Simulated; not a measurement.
**LiF (001) on Ag(100): work function and capacitance**

Wanted: Δφ, ε and EOT of LiF (001) on Ag(100).

Calculated with an electronic-structure code; plane-wave DFT, PBE-D3(BJ), built-in PAW.

### Step 1. The structure

The cell holds 4 atoms: 4 Ag. Its edges and angles: a = 2.850 Å, b = 2.850 Å, c = 24.208 Å, α = 90.0°, β = 90.0°, γ = 90.0°. Vacuum lies along c.

### Step 2. The bare metal

The metal alone, strained to the film's lattice, gives the work function from which the change is counted. The dipole correction removes the false field that a one-sided slab makes across the periodic vacuum, so each face gets a flat vacuum level of its own.

Input file input.yaml:

```yaml
crystal:
  lattice:
    - [2.84964033, 0.0, 0.0]
    - [0.0, 2.84964033, 0.0]
    - [0.0, 0.0, 24.2079638078]
  atoms:
    - { symbol: Ag, position: [0.5, 0.5, 0.3717784805] }
    - { symbol: Ag, position: [0.0, 0.0, 0.4572594935] }
    - { symbol: Ag, position: [0.5, 0.5, 0.5427405065] }
    - { symbol: Ag, position: [0.0, 0.0, 0.6282215195] }
kpoints:
  mp_grid: { grid: [12, 12, 1] }
hamiltonian:
  xc: pbe
  dispersion: d3bj
scf:
  occupations: { method: fermi_dirac, width: 0.1 }
  convergence: { dr2_threshold: 1.0e-09 }
efield:
  axis: 3
  dipole_correction: true
  ramp_position: 0.97
  ramp_width: 0.06
relax:
  f_tol: 0.005
  max_steps: 90
  constraints: [{ sites: [0, 1] }]
output:
  write_potential: true
  write_density: true
  volumetric_format: npy
```

On the command line:

```console
> dft run input.yaml --threads 4 --pin off --max-ram 12288MiB --backend cpu --events-out ev --progress --plain --runs-dir out
```

Numbers of over 12 decimals in the logs are rounded to 6 here.

What it wrote:

```text
Engine: dft, aarch64-unknown-linux-gnu
Pseudopotentials: kind: paw
Pseudopotential: Ag, paw, valence charge 19, recommended cutoff 420 eV (normal), Ag.paw
Functional definition: PBE
  parameter kappa = 0.804
  parameter beta = 0.066725
  exchange = pbe_x(kappa = kappa, mu = beta*pi^2/3)
  correlation = pbe_c(beta = beta)
Crystal: 4 atoms, lattice volume = 196.580 Å³
Basis set: ecut = 420 eV, 3853 PW (Γ), exchange–correlation on 40×40×324 points (8 copies of the dense FFT grid, shifted against one another)
Bands: 46, of which v1, the nominal top of the filled ones, is band 38 counted from 1 (37 counted from 0)
Symmetry: 8 space group operations
k-points: 28 of 144
Non-local potential: Ag, projectors of the file, l = 0: 3, l = 1: 2, l = 2: 2, l = 3: 1
PAW form: soft (Blöchl's): semilocal exchange-correlation on the pseudo side does not see the compensation charge
PAW one-centre angular grid: Ag, 590 points (default); XC on 64 Gauss nodes
Initial density: superposition of atomic densities (neutral atoms: chi_scale 0, normalization atom), corrected by the library's trained network
Initial wavefunctions: pseudopotential atomic-orbital guess
Functional: x = pbe(κ = 0.804, μ = 0.219515), c = pbe(β = 0.066725)
SCF iter   1: F=—  HF=-30363.068374 eV  |F-HF|=—  |Δ(HF+E_count)|=         —  Δρ=9.39e-4  dr2=3.44e-3  ethr=1.77e-3  p=0.000 e·Å  D=3.25e-13 V/Å  ΔV_dip=-0.00 eV  dr2_dipole=2.96e-8  V_vac-E_F(+/−)=4.22/4.22 eV  ⟨swp⟩=8.0  Hψ=5517  notcnv=0  defer=4
efield: sawtooth ramp at fractional position 0.9700 (set: `efield.ramp_position`, or a place that a band, a saddle search or an elastic batch's reference lends), width 0.0600; the density the first Hamiltonian is built on has a dipole p = 0.000 e·Å; the dipole correction subtracts the counter field D = 3.25e-13 V/Å, which shifts the + side's vacuum level by -0.00 eV against the − side's; the planar-averaged density in the ramp window peaks in size at 6.3e-6 e/Å³
preconditioner: auto → LDOS  [metal: Δε(μ)=0.200 eV  Ē_g=9.146 eV  σ=0.100 eV  W_gap=0.46  n_scr=36 (ndim 8)  ℏωp=17.6 eV  f_vac=0.607  D(μ)=1.08/eV (n_scr^D=6)  β→1.0]
SCF iter   2: F=—  HF=-30363.073885 eV  |F-HF|=—  |Δ(HF+E_count)|=   5.51e-3  Δρ=8.99e-4  dr2=1.77e-3  ethr=4.53e-6  p=0.000 e·Å  D=3.06e-6 V/Å  ΔV_dip=-0.00 eV  dr2_dipole=2.58e-8  V_vac-E_F(+/−)=4.28/4.28 eV  ⟨swp⟩=3.0  Hψ=3058  notcnv=0  defer=39
SCF iter   3: F=—  HF=-30363.073525 eV  |F-HF|=—  |Δ(HF+E_count)|=   3.60e-4  Δρ=3.86e-4  dr2=2.32e-4  ethr=2.33e-6  p=0.000 e·Å  D=4.80e-6 V/Å  ΔV_dip=-0.00 eV  dr2_dipole=7.01e-9  V_vac-E_F(+/−)=4.28/4.28 eV  ⟨swp⟩=2.0  Hψ=2081  notcnv=0  defer=39
SCF iter   4: F=—  HF=-30363.073481 eV  |F-HF|=—  |Δ(HF+E_count)|=   4.39e-5  Δρ=5.43e-5  dr2=9.06e-6  ethr=3.05e-7  p=0.000 e·Å  D=2.11e-6 V/Å  ΔV_dip=-0.00 eV  dr2_dipole=8.66e-10  V_vac-E_F(+/−)=4.28/4.28 eV  ⟨swp⟩=2.1  Hψ=1979  notcnv=0  defer=39
SCF iter   5: F=—  HF=-30363.073505 eV  |F-HF|=—  |Δ(HF+E_count)|=   2.44e-5  Δρ=2.37e-5  dr2=1.26e-6  ethr=1.19e-8  p=0.000 e·Å  D=3.49e-7 V/Å  ΔV_dip=-0.00 eV  dr2_dipole=1.12e-11  V_vac-E_F(+/−)=4.28/4.28 eV  ⟨swp⟩=2.3  Hψ=2049  notcnv=0  defer=39
SCF iter   6: F=—  HF=-30363.073508 eV  |F-HF|=—  |Δ(HF+E_count)|=   2.77e-6  Δρ=8.35e-6  dr2=1.58e-7  ethr=1.65e-9  p=0.000 e·Å  D=1.28e-7 V/Å  ΔV_dip=-0.00 eV  dr2_dipole=2.11e-13  V_vac-E_F(+/−)=4.28/4.28 eV  ⟨swp⟩=2.0  Hψ=1861  notcnv=0  defer=39
SCF iter   7: F=—  HF=-30363.073508 eV  |F-HF|=—  |Δ(HF+E_count)|=   1.24e-8  Δρ=2.52e-6  dr2=1.06e-8  ethr=2.08e-10  p=0.000 e·Å  D=4.33e-8 V/Å  ΔV_dip=-0.00 eV  dr2_dipole=1.13e-12  V_vac-E_F(+/−)=4.28/4.28 eV  ⟨swp⟩=2.1  Hψ=1927  notcnv=0  defer=39
SCF iter   8: F=-30363.073508 eV  HF=-30363.073508 eV  |F-HF|=1.19e-9  |Δ(HF+E_count)|=   1.36e-8  Δρ=3.95e-7  dr2=3.29e-10  ethr=1.32e-12  p=0.000 e·Å  D=5.02e-9 V/Å  ΔV_dip=-0.00 eV  dr2_dipole=8.75e-14  V_vac-E_F(+/−)=4.28/4.28 eV  ⟨swp⟩=6.4  Hψ=7760  notcnv=0
SCF 1 converged in 8 iterations: F = -30363.073508 eV  dr2 = 3.29e-10
  greatest PAW one-centre occupation: 1.000 electrons in one spin orbital (limit 2), on the Ag atom at site 2 (counted from 0), in its partial waves of l = 0
relax step   1: F+E_penalty+E_count = -30363.07350794 eV  Δ(F+E_penalty+E_count) = +0.000e0 eV  max|allowed force component| = 2.599e-2 eV/Å  Δτ_max = 0.0000 Å  (8 SCF iters, accepted)
Initial density: handed on by an earlier stage of this run
Initial wavefunctions: those handed on with the density
iter 1 solved again at ethr=1.16e-6 eV; its pass at ethr=3.10e-3 eV (dr2=8.82e-4 eV) is discarded
SCF iter   1: F=—  HF=-30363.073941 eV  |F-HF|=—  |Δ(HF+E_count)|=         —  Δρ=7.07e-4  dr2=9.57e-4  ethr=1.16e-6  p=0.000 e·Å  D=3.12e-8 V/Å  ΔV_dip=-0.00 eV  dr2_dipole=1.46e-6  V_vac-E_F(+/−)=4.28/4.28 eV  ⟨swp⟩=2.9  Hψ=4359  notcnv=0  defer=54
efield: sawtooth ramp at fractional position 0.9700 (set: `efield.ramp_position`, or a place that a band, a saddle search or an elastic batch's reference lends), width 0.0600; the density the first Hamiltonian is built on has a dipole p = 0.000 e·Å; the dipole correction subtracts the counter field D = 3.12e-8 V/Å, which shifts the + side's vacuum level by -0.00 eV against the − side's; the planar-averaged density in the ramp window peaks in size at 1.1e-6 e/Å³
preconditioner: auto → LDOS  [metal: Δε(μ)=0.188 eV  Ē_g=9.135 eV  σ=0.100 eV  W_gap=0.43  n_scr=36 (ndim 8)  ℏωp=17.6 eV  f_vac=0.607  D(μ)=1.10/eV (n_scr^D=6)  β→1.0]
SCF iter   2: F=—  HF=-30363.073893 eV  |F-HF|=—  |Δ(HF+E_count)|=   4.74e-5  Δρ=6.19e-4  dr2=1.32e-3  ethr=1.16e-6  p=0.000 e·Å  D=4.46e-4 V/Å  ΔV_dip=-0.01 eV  dr2_dipole=1.48e-4  V_vac-E_F(+/−)=4.27/4.28 eV  ⟨swp⟩=2.1  Hψ=2188  notcnv=0  defer=54
SCF iter   3: F=—  HF=-30363.073625 eV  |F-HF|=—  |Δ(HF+E_count)|=   2.69e-4  Δρ=1.21e-4  dr2=4.03e-5  ethr=1.16e-6  p=-0.000 e·Å  D=-4.93e-5 V/Å  ΔV_dip=0.00 eV  dr2_dipole=6.34e-6  V_vac-E_F(+/−)=4.28/4.28 eV  ⟨swp⟩=2.0  Hψ=2086  notcnv=0  defer=54
SCF iter   4: F=—  HF=-30363.073640 eV  |F-HF|=—  |Δ(HF+E_count)|=   1.54e-5  Δρ=1.14e-4  dr2=2.27e-5  ethr=5.30e-8  p=-0.000 e·Å  D=-5.10e-5 V/Å  ΔV_dip=0.00 eV  dr2_dipole=2.59e-9  V_vac-E_F(+/−)=4.28/4.28 eV  ⟨swp⟩=2.0  Hψ=2218  notcnv=0  defer=54
SCF iter   5: F=—  HF=-30363.073632 eV  |F-HF|=—  |Δ(HF+E_count)|=   7.77e-6  Δρ=6.98e-6  dr2=7.33e-8  ethr=2.98e-8  p=-0.000 e·Å  D=-1.00e-4 V/Å  ΔV_dip=0.00 eV  dr2_dipole=2.75e-9  V_vac-E_F(+/−)=4.28/4.28 eV  ⟨swp⟩=2.0  Hψ=2211  notcnv=0  defer=54
SCF iter   6: F=—  HF=-30363.073630 eV  |F-HF|=—  |Δ(HF+E_count)|=   2.50e-6  Δρ=2.91e-6  dr2=1.65e-8  ethr=9.64e-11  p=-0.000 e·Å  D=-1.04e-4 V/Å  ΔV_dip=0.00 eV  dr2_dipole=4.34e-10  V_vac-E_F(+/−)=4.28/4.28 eV  ⟨swp⟩=3.1  Hψ=2450  notcnv=0  defer=54
SCF iter   7: F=—  HF=-30363.073630 eV  |F-HF|=—  |Δ(HF+E_count)|=   2.85e-8  Δρ=9.24e-7  dr2=1.89e-9  ethr=2.17e-11  p=-0.000 e·Å  D=-1.06e-4 V/Å  ΔV_dip=0.00 eV  dr2_dipole=1.19e-10  V_vac-E_F(+/−)=4.28/4.28 eV  ⟨swp⟩=2.1  Hψ=1901  notcnv=0  defer=54
SCF iter   8: F=-30363.073630 eV  HF=-30363.073630 eV  |F-HF|=1.12e-9  |Δ(HF+E_count)|=  4.91e-10  Δρ=3.37e-7  dr2=1.86e-10  ethr=1.32e-12  p=-0.000 e·Å  D=-1.07e-4 V/Å  ΔV_dip=0.00 eV  dr2_dipole=2.27e-11  V_vac-E_F(+/−)=4.28/4.28 eV  ⟨swp⟩=8.0  Hψ=7406  notcnv=0
SCF 2 converged in 8 iterations: F = -30363.073630 eV  dr2 = 1.86e-10
  greatest PAW one-centre occupation: 1.000 electrons in one spin orbital (limit 2), on the Ag atom at site 1 (counted from 0), in its partial waves of l = 0
relax step   2: F+E_penalty+E_count = -30363.07362985 eV  Δ(F+E_penalty+E_count) = -1.219e-4 eV  max|allowed force component| = 2.388e-2 eV/Å  Δτ_max = 0.0288 Å  (8 SCF iters, accepted)
SCF iter   1: F=—  HF=-30363.073852 eV  |F-HF|=—  |Δ(HF+E_count)|=         —  Δρ=3.10e-4  dr2=1.90e-4  ethr=2.40e-6  p=-0.000 e·Å  D=-1.07e-4 V/Å  ΔV_dip=0.00 eV  dr2_dipole=1.29e-6  V_vac-E_F(+/−)=4.28/4.28 eV  ⟨swp⟩=3.0  Hψ=3007  notcnv=0  defer=51
efield: sawtooth ramp at fractional position 0.9700 (set: `efield.ramp_position`, or a place that a band, a saddle search or an elastic batch's reference lends), width 0.0600; the density the first Hamiltonian is built on has a dipole p = -0.000 e·Å; the dipole correction subtracts the counter field D = -1.07e-4 V/Å, which shifts the + side's vacuum level by +0.00 eV against the − side's; the planar-averaged density in the ramp window peaks in size at 1.1e-6 e/Å³
preconditioner: auto → LDOS  [metal: Δε(μ)=0.199 eV  Ē_g=9.138 eV  σ=0.100 eV  W_gap=0.45  n_scr=36 (ndim 8)  ℏωp=17.6 eV  f_vac=0.607  D(μ)=1.09/eV (n_scr^D=6)  β→1.0]
SCF iter   2: F=—  HF=-30363.073821 eV  |F-HF|=—  |Δ(HF+E_count)|=   3.05e-5  Δρ=2.84e-4  dr2=2.57e-4  ethr=2.50e-7  p=-0.000 e·Å  D=-2.84e-4 V/Å  ΔV_dip=0.01 eV  dr2_dipole=2.05e-5  V_vac-E_F(+/−)=4.29/4.28 eV  ⟨swp⟩=2.3  Hψ=2551  notcnv=0  defer=51
SCF iter   3: F=—  HF=-30363.073764 eV  |F-HF|=—  |Δ(HF+E_count)|=   5.72e-5  Δρ=5.73e-5  dr2=6.91e-6  ethr=2.50e-7  p=-0.000 e·Å  D=-7.36e-5 V/Å  ΔV_dip=0.00 eV  dr2_dipole=4.84e-7  V_vac-E_F(+/−)=4.28/4.28 eV  ⟨swp⟩=2.0  Hψ=1972  notcnv=0  defer=51
SCF iter   4: F=—  HF=-30363.073799 eV  |F-HF|=—  |Δ(HF+E_count)|=   3.50e-5  Δρ=4.92e-5  dr2=4.17e-6  ethr=9.09e-9  p=-0.000 e·Å  D=-8.71e-5 V/Å  ΔV_dip=0.00 eV  dr2_dipole=1.04e-10  V_vac-E_F(+/−)=4.28/4.28 eV  ⟨swp⟩=2.6  Hψ=2328  notcnv=0  defer=51
SCF iter   5: F=—  HF=-30363.073798 eV  |F-HF|=—  |Δ(HF+E_count)|=   8.18e-7  Δρ=2.00e-5  dr2=7.28e-7  ethr=5.48e-9  p=-0.000 e·Å  D=-7.89e-5 V/Å  ΔV_dip=0.00 eV  dr2_dipole=6.21e-10  V_vac-E_F(+/−)=4.28/4.28 eV  ⟨swp⟩=2.1  Hψ=1753  notcnv=0  defer=51
SCF iter   6: F=—  HF=-30363.073798 eV  |F-HF|=—  |Δ(HF+E_count)|=   1.59e-7  Δρ=5.62e-6  dr2=5.76e-8  ethr=9.58e-10  p=-0.000 e·Å  D=-7.17e-5 V/Å  ΔV_dip=0.00 eV  dr2_dipole=9.61e-10  V_vac-E_F(+/−)=4.28/4.28 eV  ⟨swp⟩=2.0  Hψ=1971  notcnv=0  defer=51
SCF iter   7: F=—  HF=-30363.073798 eV  |F-HF|=—  |Δ(HF+E_count)|=   9.69e-9  Δρ=9.62e-7  dr2=2.20e-9  ethr=7.57e-11  p=-0.000 e·Å  D=-6.97e-5 V/Å  ΔV_dip=0.00 eV  dr2_dipole=2.00e-10  V_vac-E_F(+/−)=4.28/4.28 eV  ⟨swp⟩=2.0  Hψ=2154  notcnv=0  defer=51
SCF iter   8: F=-30363.073798 eV  HF=-30363.073798 eV  |F-HF|=4.37e-11  |Δ(HF+E_count)|=  1.60e-10  Δρ=1.98e-7  dr2=1.25e-10  ethr=1.32e-12  p=-0.000 e·Å  D=-6.89e-5 V/Å  ΔV_dip=0.00 eV  dr2_dipole=5.57e-12  V_vac-E_F(+/−)=4.28/4.28 eV  ⟨swp⟩=8.0  Hψ=7254  notcnv=0
SCF 3 converged in 8 iterations: F = -30363.073798 eV  dr2 = 1.25e-10
relax step   3: F+E_penalty+E_count = -30363.07379807 eV  Δ(F+E_penalty+E_count) = -1.682e-4 eV  max|allowed force component| = 3.074e-4 eV/Å  Δτ_max = 0.0123 Å  (8 SCF iters, accepted)
NSCF: frozen V_eff on 28 k-points
the band table was solved once a step of the walk had ended and its energy, with any forces and stress, was formed, with the checks that follow a solve (6522 applications of the Hamiltonian). They found nothing against the state; the energy, forces and stress were not computed again (output.eigenvalues in the input reference)
WARN: The output density's exchange-correlation potential varies sharply where the density is thin. Do not read a vacuum level from v_tot or v_xc, or from such a field of the output density. On a cell that repeats whose density bears no net charge and no dipole along the vacuum's axis use v_es (v_loc + v_h of the components); under efield.dipole_correction with no amplitude use v_es + v_field, which holds any externa [...]
SCF converged after 8 iterations
Free energy (F): -30363.073798 eV
Harris-Foulkes:  -30363.073798 eV  (|F-HF|=4.37e-11)
Internal energy: -30363.035902 eV  (E = F + TS)
E sigma→0 (E₀):  -30363.054850 eV
Entropy (-TS):   -0.037896 eV (-9.474 meV/atom)
Fermi energy:    3.271603 eV
Dipole field:    D = -0.000066 V/Å  (p = -0.000071 e·Å, saw-weighted, corrected)
Work function:   Φ+ = 4.2825 eV   Φ− = 4.2809 eV
Levels:          The Fermi level and band energies are counted from a zero that moves with the ramp; work functions are not
--- Per-component energies (eV) ---
  E_band       = -2000.400670
  E_kinetic    = 2110.087817
  E_local      = -123505.410273  (includes V_loc(G=0)·N_el)
  E_nonlocal   = 320.824191
  E_hartree    = 60830.228295
  E_xc         = -738.487519
  E_vxc        = -938.132028  (∫ρ·V_xc dr)
  E_paw        = -15609.256387  (= ΣΔE_a)
  E_vpaw       = -1648.227664  (= ΣTr[D̂ρ^β])
  E_aug_tail   = 0.001274  (compensation charges beyond the density's cutoff)
  E_efield     = 0.000000  (sawtooth field / dipole correction)
  E_vefield    = 0.000035  (∫n·V_field dr)
  E_ewald      = 46230.711815
  E_disp       = -1.735116  (pairwise vdW)
  E_smearing   = -0.037896  (= −TS)
  E_closure    = -0.000000  (closes the sum)
  Σ components = -30363.073798   (vs F -30363.073798, Δ=0.00e0)
--- Forces (eV/Å), atoms counted from 1 ---
  atom   1  Ag    -0.00000000     0.00000000    -0.01499165
  atom   2  Ag    -0.00000000     0.00000000     0.01444024
  atom   3  Ag     0.00000000     0.00000000     0.00030736
  atom   4  Ag     0.00000000     0.00000000     0.00024325
  max |Σ_I F_I| component: 7.92e-7 eV/Å
--- Band table (eV; the first three rows and the last of 28) ---
  k-point 0: bands = [... 34 lower, 0.2337, 0.3069, 0.3669, 0.3669, 0.4731, 2.9268, 4.4003, 7.3920, ... 4 higher]
  k-point 1: bands = [... 34 lower, 0.0705, 0.1510, 0.2554, 0.3916, 0.8270, 3.1421, 4.6936, 7.5268, ... 4 higher]
  k-point 2: bands = [... 34 lower, 0.0235, 0.0467, 0.2139, 0.3859, 1.3461, 3.7018, 5.4469, 7.8990, ... 4 higher]
  k-point 27: bands = [... 34 lower, 0.8205, 0.8235, 5.8235, 5.8235, 7.7582, 7.7582, 10.1293, 10.1293, ... 4 higher]
--- Relaxed structure (3 steps of the walk, 3 accepted, 0 SCFs on fresh bases) ---
  F+E_penalty+E_count = -30363.07379807 eV   max|allowed force component| = 3.074e-4 eV/Å
  atoms:
    - { symbol: Ag, position: [0.500000, 0.500000, 0.371778] }
    - { symbol: Ag, position: [0.0, 0.0, 0.457259] }
    - { symbol: Ag, position: [0.500000, 0.500000, 0.543231] }
    - { symbol: Ag, position: [0, 0.0, 0.628903] }
```

It took 18 s on 4 threads of Arm Neoverse V1, shared host; peak memory 0.56 GiB; 69 s of CPU time.

Relaxation path:

```csv
step,energy less that of the first step (eV),largest force component (eV/Å)
1,0.0000,0.0260
2,-0.0001,0.0239
3,-0.0003,0.0003
```

Forces are held to the 8 operations that the run works with; a distortion that breaks them can't arise in this run.

The atoms that moved most (Å):

```csv
atom,dx,dy,dz,length
Ag4,0.000,0.000,0.017,0.017
Ag3,0.000,0.000,0.012,0.012
```

This step gave:

* energy at zero smearing: -30363.0549 eV
* work function, upper face: 4.283 eV
* dipole along the normal: -7.13e-5 e·Å

Running mean over 2.069 and then 2.015 Å of the planar mean; the ramp of the sawtooth is left out. Table of electron's electrostatic potential energy less the Fermi level by z:

```csv
z (Å),electron's electrostatic potential energy less the Fermi level (eV)
3.0,4.28
3.5,4.28
4.0,4.28
4.5,4.28
5.0,4.27
5.5,4.24
6.0,4.15
6.5,3.81
7.0,2.82
7.5,1.01
8.0,-1.30
8.5,-3.53
9.0,-5.14
9.5,-5.94
10.0,-6.17
10.5,-6.22
11.0,-6.22
11.5,-6.21
12.0,-6.20
12.5,-6.20
13.0,-6.21
13.5,-6.21
14.0,-6.18
14.5,-6.06
15.0,-5.58
15.5,-4.34
16.0,-2.34
16.5,5.1e-4
17.0,2.10
17.5,3.47
18.0,4.05
18.5,4.22
19.0,4.26
19.5,4.28
20.0,4.28
20.5,4.28
21.0,4.28
```

The relaxation took 3 steps and lowered the energy by 2.9e-4 eV; the largest force on the free atoms ends at 3.1e-4 eV/Å.

The work function of the upper face is 4.28 eV.

[end of part 1 of 6]

[Logs are printed without paths, hosts, clocks, repeated set-up lines and the standing remarks that a program may print on its own settings, such as how far it seeks lower states.]

[Hosts, paths, dates, database ids (printed as entryN), source tags and the programs' standing remarks are cut or masked in the printed files.]

[Maps of the electrostatic potential energy from the program leave out the sawtooth potential of an applied field or a dipole correction, so their vacuum need not be flat; planar profiles and work functions include it.]
